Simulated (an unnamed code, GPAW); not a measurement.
Entries from a set of simulations; values are calculated unless marked as measured.

**A Re chain with two B atoms in line: transmission at several levels**

The cell holds 16 atoms: 14 Re and 2 B. Cell: a = 9.000 Å, b = 9.000 Å, c = 34.575 Å, α = 90.0°, β = 90.0°, γ = 90.0°. Regions: left lead, 7 atoms (7 Re); channel, 2 atoms (2 B); right lead, 7 atoms (7 Re). Vacuum lies along a and b. The structure is stacked along c, and the current runs across the ab planes.

* method: GPAW LCAO, PAW setups; Landauer transmission from Green's functions with principal layers (ASE), zero bias
* program: GPAW 26.7.0
* settings of one run: DZP basis, PBE, grid spacing 0.2 Å, smearing width 0.1 eV, energies (-2, 2, 0.05) eV, broadening 0.0001 eV, 1×1×3 SCF mesh, 10 k-points along the leads, period 11.25 Å, temperature 77 K, bias (0.1, 0.2, 0.5, 1, 1.5, 2) V
* cost: 8 runs, 7.4 min in all on 2 threads of AMD EPYC 9R45, shared host (the runs of this entry)
* notes: The geometry was built from estimated bond lengths and not relaxed, so the numbers describe this model structure. The run had no spin polarisation, so a magnetic state, which chains and small molecules with open shells often have, wasn’t tested. Spin-orbit coupling is left out, which matters for the heavy atoms here. The currents use the zero-bias T(E) throughout, which holds only while the bias is small against the distance to the nearest feature.
* conductance: 2.14 G₀
* transmission at the Fermi level, mean of the spins: 2.14
* thermopower: about 0 (under 1.5 μV/K)

In the dzp basis the junction conducts 2.14 G₀ at 77 K, with T = 2.14 a spin at the Fermi level; the sz basis reaches that conductance within 10 %. At the Fermi level the three most open eigenchannels pass 0.92, 0.92 and 0.30.

[Hosts, paths, dates, database ids (printed as entryN), source tags and the programs' standing remarks are cut or masked in the printed files.]
